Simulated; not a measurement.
# Simulated STM of Cu(110)-(1x2)-F, hollow site, part 2 of 3

Wanted: filled- and empty-state images of Cu(110)-(1x2)-F, hollow site.

Plane-wave DFT, PBE, built-in PAW (the session's first sound run).

So far. Step 2 (Relaxation): The work function of the upper face is 5.15 eV.

### 3. Images and spectra

This step: plane-wave DFT, PBE, built-in PAW; Tersoff-Hamann images.

In the Tersoff-Hamann model the current follows the density of the states between the Fermi level and the bias, at the tip's place. That density is a faint tail, so the mesh is dense, empty bands are added and converged tightly, and narrow windows give the spectrum.

The input, input.yaml:

```yaml
crystal:
  lattice:
    - [7.22, 0.0, 0.0]
    - [0.0, 2.5526554801, 0.0]
    - [0.0, 0.0, 22.6053109602]
  atoms:
    - { symbol: Cu, position: [0.0, 0.0, 0.3760178312] }
    - { symbol: Cu, position: [0.5, 0.0, 0.3760178312] }
    - { symbol: Cu, position: [0.25, 0.5, 0.4324792416] }
    - { symbol: Cu, position: [0.75, 0.5, 0.4324792416] }
    - { symbol: Cu, position: [-0.00958761, 0.0, 0.4908584267] }
    - { symbol: Cu, position: [0.50958761, 0.0, 0.4908584267] }
    - { symbol: Cu, position: [0.25, 0.5, 0.5399077957] }
    - { symbol: Cu, position: [0.75, 0.5, 0.5545893432] }
    - { symbol: Cu, position: [0.0121592149, 0.0, 0.6034426743] }
    - { symbol: Cu, position: [0.4878407851, 0.0, 0.6034426743] }
    - { symbol: F, position: [0.25, 0.5, 0.64076094] }
kpoints:
  mp_grid: { grid: [8, 24, 1] }
hamiltonian:
  xc: pbe
scf:
  occupations: { method: fermi_dirac, width: 0.05 }
  convergence: { dr2_threshold: 1.0e-09 }
  n_extra_bands: 23
efield:
  axis: 3
  dipole_correction: true
  ramp_position: 0.97
  ramp_width: 0.06
output:
  band_densities:
    - { e_range: [-0.1, 0] }
    - { e_range: [-0.5, 0] }
    - { e_range: [-1.0, 0] }
    - { e_range: [0, 0.1] }
    - { e_range: [0, 0.5] }
    - { e_range: [0, 1.0] }
    - { e_range: [-2.0, -1.8] }
    - { e_range: [-1.8, -1.6] }
    - { e_range: [-1.6, -1.4] }
    - { e_range: [-1.4, -1.2] }
    - { e_range: [-1.2, -1.0] }
    - { e_range: [-1.0, -0.8] }
    - { e_range: [-0.8, -0.6] }
    - { e_range: [-0.6, -0.4] }
    - { e_range: [-0.4, -0.2] }
    - { e_range: [-0.2, 0.0] }
    - { e_range: [0.0, 0.2] }
    - { e_range: [0.2, 0.4] }
    - { e_range: [0.4, 0.6] }
    - { e_range: [0.6, 0.8] }
    - { e_range: [0.8, 1.0] }
    - { e_range: [1.0, 1.2] }
    - { e_range: [1.2, 1.4] }
    - { e_range: [1.4, 1.6] }
    - { e_range: [1.6, 1.8] }
    - { e_range: [1.8, 2.0] }
  band_residual_tolerance: 0.0001
  dos: { projected: true, e_range: [-5, 4] }
  write_potential: true
  write_density: true
  volumetric_format: npy
basis:
  ecutwfc: "600 eV"
```

Run with:

```console
> dft run input.yaml --threads 4 --pin off --max-ram 6144MiB --backend cpu --events-out ev --progress --plain --runs-dir out
```

Numbers of over 12 decimals in the logs are rounded to 6 here.

The program printed:

```text
[...]
Crystal: 11 atoms, lattice volume = 416.620 Å³
Basis set: ecut = 600 eV, 13893 PW (Γ)
Bands: 122, of which v1, the nominal top of the filled ones, is band 99 counted from 1 (98 counted from 0)
Symmetry: 4 space group operations
[...]
k-points: 65 of 192
[...]
SCF iter   1: F=—  HF=-67056.285668 eV  |F-HF|=—  |Δ(HF+E_count)|=         —  Δρ=2.99e-3  dr2=8.86e-2  ethr=1.77e-3  p=-0.070 e·Å  D=-3.04e-2 V/Å  ΔV_dip=0.69 eV  dr2_dipole=3.24e-3  V_vac-E_F(+/−)=4.98/4.29 eV  ⟨swp⟩=7.3  Hψ=33761  notcnv=0  defer=581
[...]
SCF iter  13: F=-67056.291109 eV  HF=-67056.291109 eV  |F-HF|=7.86e-10  |Δ(HF+E_count)|=   4.42e-9  Δρ=3.62e-7  dr2=5.36e-10  ethr=1.00e-12  p=-0.076 e·Å  D=-3.31e-2 V/Å  ΔV_dip=0.75 eV  dr2_dipole=3.06e-11  V_vac-E_F(+/−)=5.15/4.40 eV  ⟨swp⟩=19.6  Hψ=41131  notcnv=0
SCF 1 converged in 13 iterations: F = -67056.291109 eV  dr2 = 5.36e-10
[...]
SCF converged after 13 iterations
Free energy (F): -67056.291109 eV
[...]
Internal energy: -67056.267264 eV  (E = F + TS)
E sigma→0 (E₀):  -67056.279186 eV
Entropy (-TS):   -0.023845 eV (-2.168 meV/atom)
Fermi energy:    1.566289 eV
Dipole field:    D = -0.033131 V/Å  (p = -0.076280 e·Å, saw-weighted, corrected)
Work function:   Φ+ = 5.1453 eV   Φ− = 4.3964 eV
[...]
--- Band table (eV; the first three rows and the last of 65) ---
  k-point 0: bands = [... 95 lower, 0.1745, 0.2146, 0.2633, 0.3634, 0.4578, 0.8129, 2.1456, 2.7915, ... 19 higher]
  k-point 1: bands = [... 95 lower, 0.1673, 0.2434, 0.3329, 0.3767, 0.4943, 0.9352, 2.1971, 2.8333, ... 19 higher]
  k-point 2: bands = [... 95 lower, 0.2223, 0.2681, 0.2772, 0.5776, 0.5987, 1.2017, 2.3469, 2.9544, ... 19 higher]
  k-point 64: bands = [... 95 lower, 1.8306, 1.8491, 1.8680, 3.0993, 3.5394, 3.5675, 3.5839, 5.0781, ... 19 higher]
--- Band densities, each state counted as filled ---
  window                                       electrons  max residual (eV)  cut levels
  e_range: [-0.1, 0]                            0.260417             1.6e-6           0
  e_range: [-0.5, 0]                            1.531250             2.7e-6           0
  e_range: [-1, 0]                              3.708333             2.7e-6           0
  e_range: [0, 0.1]                             0.354167             3.9e-6           0
  e_range: [0, 0.5]                             1.427083             7.7e-6           0
  e_range: [0, 1]                               3.135417             2.7e-5           0
  e_range: [-2, -1.8]                           8.427083             2.1e-6           0
  e_range: [-1.8, -1.6]                         8.812500             1.6e-6           0
  e_range: [-1.6, -1.4]                        12.197917             2.6e-6           0
  e_range: [-1.4, -1.2]                         4.666667             2.4e-6           0
  e_range: [-1.2, -1]                           1.197917             2.0e-6           0
  e_range: [-1, -0.8]                           1.010417             2.3e-6           0
  e_range: [-0.8, -0.6]                         0.687500             5.8e-7           0
  e_range: [-0.6, -0.4]                         0.875000             2.5e-6           0
  e_range: [-0.4, -0.2]                         0.625000             2.1e-6           0
  e_range: [-0.2, 0]                            0.510417             2.7e-6           0
  e_range: [0, 0.2]                             0.645833             5.2e-6           0
  e_range: [0.2, 0.4]                           0.635417             7.5e-6           0
  e_range: [0.4, 0.6]                           0.593750             2.0e-5           0
  e_range: [0.6, 0.8]                           0.635417             2.7e-5           0
  e_range: [0.8, 1]                             0.625000             2.4e-5           0
  e_range: [1, 1.2]                             0.666667             1.9e-5           0
  e_range: [1.2, 1.4]                           0.656250             1.3e-5           0
  e_range: [1.4, 1.6]                           0.531250             2.0e-5           0
  e_range: [1.6, 1.8]                           0.708333             1.0e-5           0
  e_range: [1.8, 2]                             0.656250             1.3e-5           0
```

The job ended after 4.7 min (4 threads of Arm Neoverse V2, shared host; peak memory 5.8 GiB; 19 min of CPU time).

In the SCF lines HF is the Harris–Foulkes energy and dr2 the Hartree energy of the density residual, in eV; the loop may stop once dr2 is under the threshold and the program's other checks hold. Hψ counts applications of the Hamiltonian.

Numbers from this step:

* energy at zero smearing: -67056.2792 eV
* work function, upper face: 5.145 eV
* work function, lower face: 4.396 eV
* dipole along the normal: -0.07628 e·Å
* decay constant at -0.1 V: 1.282 Å⁻¹
* decay constant at -0.5 V: 1.292 Å⁻¹
* decay constant at -1 V: 1.288 Å⁻¹
* decay constant at +0.1 V: 1.293 Å⁻¹
* decay constant at +0.5 V: 1.298 Å⁻¹
* decay constant at +1 V: 1.195 Å⁻¹
* step between the vacuum levels: 0.7489 eV

Tip height over the top atom over a1 and a2. Constant current at the density 1.019e-06 e/Å^3, sample bias +0.1 V.

Ten even steps from '0' (2.87 Å) to '9' (3.05 Å):
```
998877666677889987643100134678
998877666677889987643100134678
999877766777899987643100134678
999887777778899987643100134678
999888777788899987642100124678
999988888888999987642100124678
999998888889999987642100124678
999999888899999987642100124678
999999999999999987642100124678
999999999999999987642000024678
999999999999999987642000024678
999999999999999987642000024678
999999999999999987642000024678
999999999999999987642000024678
999999999999999987642100124678
999999888899999987642100124678
999998888889999987642100124678
999988888888999987642100124678
999888777788899987642100124678
999887777778899987643100134678
999877766777899987643100134678
998877666677889987643100134678
998877666677889987643100134678
998877666677889987643100134678
```
Columns: a1 from 0 to 0.967; rows upwards: a2 from 0 to 0.958.

Tip height over the top atom over a1 and a2. Constant current at the density 7.630e-08 e/Å^3, sample bias +0.5 V.

Ten even steps from '0' (4.458 Å) to '9' (4.525 Å):
```
778888877888887765432100123456
778888888888887765432100123456
788888888888888765432100123456
788888888888888765432100123456
788888888888888765431000013456
788888888888888765431000013456
788899999999888775431000013457
788999999999988775431000013457
788999999999988775431000013457
789999999999998775431000013457
789999999999998775421000012457
889999999999998875421000012457
789999999999998775421000012457
789999999999998775431000013457
788999999999988775431000013457
788999999999988775431000013457
788899999999888775431000013457
788888888888888765431000013456
788888888888888765431000013456
788888888888888765432100123456
788888888888888765432100123456
778888888888887765432100123456
778888877888887765432100123456
778888777788887765432100123456
```
Columns: a1 from 0 to 0.967; rows upwards: a2 from 0 to 0.958.

Tip height over the top atom over a1 and a2. Constant current at the density 1.725e-05 e/Å^3, sample bias +1 V.

Ten even steps from '0' (2.60 Å) to '9' (3.22 Å):
```
653210000001235678899999999887
653210000001235678899999999887
653210000001235678899999999887
653210000001235678899999999887
653211000011235678899999999887
653211111111235678899999999887
653211111111235678899999999887
653221111112235678899999999887
653221111112235678899999999887
653221111112235678899999999887
653221111112235678899999999887
653221111112235678899999999887
653221111112235678899999999887
653221111112235678899999999887
653221111112235678899999999887
653221111112235678899999999887
653211111111235678899999999887
653211111111235678899999999887
653211000011235678899999999887
653210000001235678899999999887
653210000001235678899999999887
653210000001235678899999999887
653210000001235678899999999887
653210000001235678899999999887
```
Columns: a1 from 0 to 0.967; rows upwards: a2 from 0 to 0.958.

Tip height over the top atom over a1 and a2. Constant current at the density 4.792e-07 e/Å^3, sample bias +1 V.

Values in Å, 12 rows by 16 columns, each cell a mean:
```
4.45 4.31 4.18 4.09 4.07 4.12 4.24 4.38 4.51 4.61 4.68 4.72 4.73 4.71 4.65 4.57
4.45 4.31 4.18 4.09 4.07 4.13 4.24 4.38 4.51 4.61 4.68 4.72 4.73 4.71 4.65 4.57
4.45 4.31 4.18 4.10 4.08 4.13 4.24 4.38 4.51 4.61 4.68 4.72 4.73 4.71 4.65 4.57
4.45 4.31 4.19 4.10 4.08 4.13 4.24 4.38 4.51 4.61 4.68 4.72 4.73 4.71 4.65 4.57
4.45 4.32 4.19 4.11 4.09 4.14 4.24 4.38 4.51 4.61 4.68 4.72 4.73 4.71 4.65 4.57
4.45 4.32 4.19 4.11 4.09 4.14 4.25 4.38 4.51 4.61 4.68 4.72 4.73 4.71 4.65 4.57
4.45 4.32 4.19 4.11 4.09 4.14 4.24 4.38 4.51 4.61 4.68 4.72 4.73 4.71 4.65 4.57
4.45 4.31 4.19 4.11 4.09 4.14 4.24 4.38 4.51 4.61 4.68 4.72 4.73 4.71 4.65 4.57
4.45 4.31 4.19 4.10 4.08 4.13 4.24 4.38 4.51 4.61 4.68 4.72 4.73 4.71 4.65 4.57
4.45 4.31 4.18 4.10 4.08 4.13 4.24 4.38 4.51 4.61 4.68 4.72 4.73 4.71 4.65 4.57
4.45 4.31 4.18 4.09 4.07 4.12 4.24 4.38 4.51 4.61 4.68 4.72 4.73 4.71 4.65 4.57
4.45 4.31 4.18 4.09 4.07 4.12 4.24 4.38 4.51 4.61 4.68 4.72 4.73 4.71 4.65 4.57
```
Columns: a1 from 0 to 0.967; rows upwards: a2 from 0 to 0.958.

Density over a1 and a2. Constant height 4.5 Å over the top atom, sample bias -0.5 V.

Ten even steps from '_' (0.88 × 1e-7 e/Å³) to '@' (1.24 × 1e-7 e/Å³):
```
++**####%%%%@@@@@@@@%%%%####**++==--::....________....::--==
++**####%%%%@@@@@@@@%%%%####**++==--::....________....::--==
++**##%%%%@@@@@@@@@@@@%%%%##**++==--::....________....::--==
++**##%%%%@@@@@@@@@@@@%%%%##**++==--::....________....::--==
++**##%%%%@@@@@@@@@@@@%%%%##**++==--::....________....::--==
++**##%%%%@@@@@@@@@@@@%%%%##**++==--::....________....::--==
++**##%%%%@@@@@@@@@@@@%%%%##**++==--::..____________..::--==
++**##%%%%@@@@@@@@@@@@%%%%##**++==--::..____________..::--==
++**##%%%%@@@@@@@@@@@@%%%%##**++==--::..____________..::--==
++**##%%%%@@@@@@@@@@@@%%%%##**++==--::..____________..::--==
++**##%%@@@@@@@@@@@@@@@@%%##**++==--::..____________..::--==
++**##%%@@@@@@@@@@@@@@@@%%##**++==--::..____________..::--==
++**##%%@@@@@@@@@@@@@@@@%%##**++==--::..____________..::--==
++**##%%%%@@@@@@@@@@@@%%%%##**++==--::..____________..::--==
++**##%%%%@@@@@@@@@@@@%%%%##**++==--::..____________..::--==
++**##%%%%@@@@@@@@@@@@%%%%##**++==--::..____________..::--==
++**##%%%%@@@@@@@@@@@@%%%%##**++==--::..____________..::--==
++**##%%%%@@@@@@@@@@@@%%%%##**++==--::....________....::--==
++**##%%%%@@@@@@@@@@@@%%%%##**++==--::....________....::--==
++**##%%%%@@@@@@@@@@@@%%%%##**++==--::....________....::--==
++**##%%%%@@@@@@@@@@@@%%%%##**++==--::....________....::--==
++**####%%%%@@@@@@@@%%%%####**++==--::....________....::--==
++**####%%%%@@@@@@@@%%%%####**++==--::....________....::--==
++**####%%%%@@@@@@@@%%%%####**++==--::....________....::--==
```
Columns: a1 from 0 to 0.967; rows upwards: a2 from 0 to 0.958.

Table of local density of states 4 A over the top atom by energy, zero at the Fermi level; values in e/(Å³ eV):

| energy (eV) | mean over the cell | over F (atom 11) | over Cu (atom 9) |
| --- | --- | --- | --- |
| -1.90 | 4.0e-7 | 4.4e-7 | 4.1e-7 |
| -1.70 | 6.6e-7 | 8.0e-7 | 6.8e-7 |
| -1.50 | 9.2e-7 | 1.4e-6 | 9.3e-7 |
| -1.30 | 3.8e-7 | 8.0e-7 | 3.1e-7 |
| -1.10 | 6.5e-7 | 4.4e-7 | 6.5e-7 |
| -0.90 | 1.3e-6 | 8.1e-7 | 1.3e-6 |
| -0.70 | 1.1e-6 | 9.8e-7 | 1.1e-6 |
| -0.50 | 6.8e-7 | 6.8e-7 | 7.0e-7 |
| -0.30 | 1.0e-6 | 1.2e-6 | 1.0e-6 |
| -0.10 | 6.5e-7 | 7.3e-7 | 6.6e-7 |
| -0.05 | 1.0e-6 | 1.1e-6 | 1.1e-6 |
| 0.05 | 7.8e-7 | 8.8e-7 | 8.3e-7 |
| 0.10 | 5.1e-7 | 5.0e-7 | 5.3e-7 |
| 0.30 | 7.9e-7 | 9.5e-7 | 8.1e-7 |
| 0.50 | 1.9e-6 | 4.4e-7 | 1.7e-6 |
| 0.70 | 2.5e-6 | 6.9e-7 | 2.4e-6 |
| 0.90 | 2.3e-6 | 3.8e-7 | 2.2e-6 |
| 1.10 | 6.2e-6 | 3.5e-6 | 6.4e-6 |
| 1.30 | 8.6e-6 | 5.8e-6 | 8.8e-6 |
| 1.50 | 5.1e-6 | 4.3e-6 | 5.3e-6 |
| 1.70 | 1.4e-5 | 1.3e-5 | 1.5e-5 |
| 1.90 | 1.2e-5 | 1.3e-5 | 1.2e-5 |

States from -0.5 to 0 eV. Planar mean of the window's density against height over the top atom:

| height over the top atom (Å) | planar mean of the window's density (e/Å³) |
| --- | --- |
| 1.50 | 2.0e-4 |
| 1.75 | 1.1e-4 |
| 2.00 | 6.1e-5 |
| 2.25 | 3.3e-5 |
| 2.50 | 1.8e-5 |
| 2.75 | 9.6e-6 |
| 3.00 | 5.1e-6 |
| 3.25 | 2.7e-6 |
| 3.50 | 1.4e-6 |
| 3.75 | 7.5e-7 |
| 4.00 | 3.9e-7 |
| 4.25 | 2.1e-7 |
| 4.50 | 1.1e-7 |
| 4.75 | 5.6e-8 |
| 5.00 | 2.9e-8 |
| 5.25 | 1.5e-8 |
| 5.50 | 8.0e-9 |
| 5.75 | 4.2e-9 |
| 6.00 | 2.2e-9 |
| 6.25 | 1.2e-9 |
| 6.50 | 6.6e-10 |
| 6.75 | 3.8e-10 |

Projected DOS per atom over height of the atomic layer and energy from the Fermi level. Layers: Cu2 Cu2 Cu2 Cu2 Cu2 F from below.

Values in states/eV, 22 rows by 6 columns, each cell a mean:
```
0.06 0.05 0.07 0.07 0.14 0.04
0.08 0.08 0.08 0.11 0.18 0.06
0.12 0.11 0.10 0.13 0.17 0.05
0.14 0.14 0.12 0.15 0.20 0.05
0.18 0.16 0.14 0.16 0.22 0.06
0.22 0.20 0.16 0.21 0.22 0.05
0.26 0.17 0.17 0.18 0.24 0.06
0.24 0.20 0.19 0.18 0.21 0.06
0.25 0.21 0.18 0.19 0.23 0.08
0.27 0.23 0.24 0.20 0.27 0.08
0.32 0.26 0.26 0.24 0.33 0.10
0.44 0.29 0.34 0.28 0.50 0.12
0.76 0.47 0.56 0.80 2.05 0.39
6.78 4.12 3.33 4.14 7.13 0.65
5.50 3.00 3.70 3.13 5.05 0.38
3.78 2.74 2.93 2.88 2.78 0.29
3.23 3.74 3.78 3.70 2.93 0.36
2.49 3.63 2.57 3.60 1.86 0.54
1.11 2.83 2.05 2.21 0.80 1.05
0.70 2.21 2.73 1.93 0.55 0.70
0.58 1.13 1.84 1.06 0.34 0.80
0.28 0.62 0.74 0.66 0.28 1.38
```
Columns: height of the atomic layer (Å) from 8.5 to 14.5 (not evenly spaced); rows upwards: energy from the Fermi level (eV) from -4.97 to 3.92.

Band density in the ca plane at fractional y = 0.500, with atoms of Cu and F within 0.2 Å of it.

Values in units of 1e-2 Å⁻³, 10 rows by 16 columns, each cell a mean:
```
0.0 0.1 0.1 0.1 0.1 0.1 0.1 0.1 0.1 0.0 0.0 0.0 0.0 0.0 0.0 0.0
0.0 0.1 0.1 0.3 0.2 0.1 0.5 0.1 0.1 0.0 0.0 0.0 0.0 0.0 0.0 0.0
0.0 0.1 0.1 1.0 0.6 0.1 2.0 0.3 0.1 0.0 0.0 0.0 0.0 0.0 0.0 0.0
0.0 0.1 0.1 0.2 0.2 0.1 0.2 0.1 0.1 0.0 0.0 0.0 0.0 0.0 0.0 0.0
0.0 0.1 0.1 0.1 0.1 0.1 0.1 0.1 0.1 0.0 0.0 0.0 0.0 0.0 0.0 0.0
0.0 0.1 0.1 0.1 0.1 0.1 0.1 0.1 0.1 0.0 0.0 0.0 0.0 0.0 0.0 0.0
0.0 0.1 0.1 0.3 0.2 0.1 0.3 0.1 0.2 0.0 0.0 0.0 0.0 0.0 0.0 0.0
0.0 0.0 0.1 1.1 0.7 0.2 1.4 0.1 1.0 0.1 0.0 0.0 0.0 0.0 0.0 0.0
0.0 0.1 0.1 0.2 0.1 0.1 0.2 0.1 0.1 0.0 0.0 0.0 0.0 0.0 0.0 0.0
0.0 0.1 0.1 0.1 0.1 0.1 0.1 0.1 0.1 0.0 0.0 0.0 0.0 0.0 0.0 0.0
```
Columns run along c (16.0 Å, from fractional 0.27 to 0.98 of the cell), rows up along a (7.2 Å). Atoms in or near the plane, at fractional coordinates: Cu at (0.43, 0.25), Cu at (0.43, 0.75), Cu at (0.54, 0.25), Cu at (0.55, 0.75), F at (0.64, 0.25).

Band density in the ca plane at fractional y = 0.500, with atoms of Cu and F within 0.2 Å of it.

Ten steps, logarithmic in the rise over the least value, from '0' (0.00 Å⁻³) to '9' (0.27 Å⁻³), each cell a mean:
```
00112233222222222122222210000000000000000000
00012232222222222222222110000000000000000000
00011222233322222332222110000000000000000000
00011222247632212675222100000000000000000000
00011222259832213896321100000000000000000000
00011222247632212674222100000000000000000000
00011222233322222332222110000000000000000000
00012232222222222222222110000000000000000000
00112232222222222222222210000000000000000000
00112332222222222112222110000000000000000000
00112233222222222222221110000000000000000000
00012233322222222222110110000000000000000000
00011223335422224532103431000000000000000000
00011223368732236852016752000000000000000000
00011223368732236862016752000000000000000000
00011223335422224432103431000000000000000000
00012233322222222222110110000000000000000000
00112233222222222222221110000000000000000000
00112332222222222112222110000000000000000000
```
Columns run along c (16.0 Å, from fractional 0.27 to 0.98 of the cell), rows up along a (7.2 Å). Atoms in or near the plane, at fractional coordinates: Cu at (0.43, 0.25), Cu at (0.43, 0.75), Cu at (0.54, 0.25), Cu at (0.55, 0.75), F at (0.64, 0.25).

Band density in the ca plane at fractional y = 0.500, with atoms of Cu and F within 0.2 Å of it.

Ten steps, logarithmic in the rise over the least value, from '0' (0.00 Å⁻³) to '9' (0.67 Å⁻³), each cell a mean:
```
00112222211122221111122110000000000000000000
00012222222222221222221110000000000000000000
00011222223322222232221110000000000000000000
00011122247632212674221100000000000000000000
00001122159832213896321100000000000000000000
00011122247632212674221100000000000000000000
00011222223322222332221110000000000000000000
00012222222222221222221110000000000000000000
00112222211122221111122110000000000000000000
00112222211112221111122110000000000000000000
00012222211122221111111100000000000000000000
00011222222222222221100110000000000000000000
00011122235422224532003431000000000000000000
00001122268732236852015752000000000000000000
00001122268732236862015752000000000000000000
00011122235422224532002431000000000000000000
00011222222222222221100110000000000000000000
00012222211122221111111100000000000000000000
00112222211112221111122110000000000000000000
```
Columns run along c (16.0 Å, from fractional 0.27 to 0.98 of the cell), rows up along a (7.2 Å). Atoms in or near the plane, at fractional coordinates: Cu at (0.43, 0.25), Cu at (0.43, 0.75), Cu at (0.54, 0.25), Cu at (0.55, 0.75), F at (0.64, 0.25).

By hand: a state at energy E under a flat barrier decays with κ = 0.512 √(barrier in eV) Å⁻¹. For the window at +0.1 V the mean barrier is 5.15 − (+0.05) = 5.10 eV, so κ = 1.16 Å⁻¹ for states at the zone centre; the fit gives 1.29 Å⁻¹. It is larger, as for states with momentum along the surface, which decay faster.

Over the biases and setpoints the corrugation runs from 0.033 to 0.67 Å.

(Part 2 of 3 ends here.)

[Logs are printed without paths, hosts, clocks, repeated set-up lines and the standing remarks that a program may print on its own settings, such as how far it seeks lower states.]

[Hosts, paths, dates, database ids (printed as entryN), source tags and the programs' standing remarks are cut or masked in the printed files.]
